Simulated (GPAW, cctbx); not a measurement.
# What do these deviations say about the bonding?

(ZrN)1(ZrC)1, P4/mmm (no. 123), a = 3.2830 Å, b = 3.2830 Å, c = 4.6441 Å, α = 90.00°, β = 90.00°, γ = 90.00°.

| atom | mult. | x | y | z |
| --- | --- | --- | --- | --- |
| Zr1 | 1 | 0 | 0 | 0 |
| Zr2 | 1 | 1/2 | 1/2 | 1/2 |
| N1 | 1 | 1/2 | 1/2 | 0 |
| C1 | 1 | 0 | 0 | 1/2 |

The cell is a (ZrN)1(ZrC)1 superlattice along [001] of the rock-salt type, started at the mean lattice constant and relaxed freely, with no substrate.

Absolute values of the static structure factors of the conventional cell from DFT (PBE, GPAW) against free spherical atoms, in electrons:

| hkl | d (Å) | free atoms | crystal |
| --- | --- | --- | --- |
| 001 | 4.644 | 1.06 | 0.93 |
| 100 | 3.283 | 1.05 | 0.99 |
| 101 | 2.681 | 55.44 | 54.72 |
| 002 | 2.322 | 68.96 | 69.34 |
| 110 | 2.321 | 68.96 | 69.34 |
| 111 | 2.076 | 0.88 | 0.94 |
| 102 | 1.896 | 0.82 | 0.90 |
| 112 | 1.642 | 59.51 | 59.52 |
| 200 | 1.641 | 59.51 | 59.52 |
| 003 | 1.548 | 0.65 | 0.65 |

**Question.** Which way does charge move, and which reflections show it best?

Project each element's phase sum on the total phase. At low angle |F| should rise if density moves to atoms that scatter in phase and fall if it moves to atoms that scatter against it.

| hkl | Zr in phase | N in phase | C in phase | change (e) | (%) |
| --- | --- | --- | --- | --- | --- |
| 001 | 0.0 | +1.0 | -1.0 | -0.14 | -12.8 |
| 100 | 0.0 | +1.0 | -1.0 | -0.07 | -6.2 |
| 101 | +2.0 | -1.0 | -1.0 | -0.72 | -1.3 |
| 002 | +2.0 | +1.0 | +1.0 | +0.38 | +0.5 |
| 110 | +2.0 | +1.0 | +1.0 | +0.38 | +0.6 |
| 111 | 0.0 | +1.0 | -1.0 | +0.06 | +6.5 |
| 102 | 0.0 | +1.0 | -1.0 | +0.08 | +9.6 |
| 112 | +2.0 | +1.0 | +1.0 | +0.01 | 0.0 |

Low-angle reflections that set elements apart and change by more than 0.05 e: 001, 100, 101, 111 and 102. The real-space density gives Voronoi charges Zr +0.45, N -0.38, C -0.53 e. The signs that these charges predict hold for 001, 100 and 101 and fail for 111 and 102, so the simple rule can't give the direction here. The reflections see the density near the nuclei and the atoms' change of size and shape; Voronoi cells count what crosses the midplanes.

Wall times of the underlying runs (Zr2CN), on shared hosts:

| program | run | level | atoms | k-mesh | cutoff | hardware | wall time |
| --- | --- | --- | --- | --- | --- | --- | --- |
| GPAW | relaxation | PBE | 4 | 7×7×5 | 900 eV | 4 MPI ranks of Arm Neoverse V1 | 33 s |
| GPAW | SCF and density | PBE | 4 | 8×8×6 | 550 eV | 4 MPI ranks of Arm Neoverse V1 | 15 s |
| cctbx | structure factors | – | – | – | – | 1 thread of Arm Neoverse V1 | 0.28 s |

Each time is that of one step. Some steps read the files of earlier runs, which need not all be listed here.
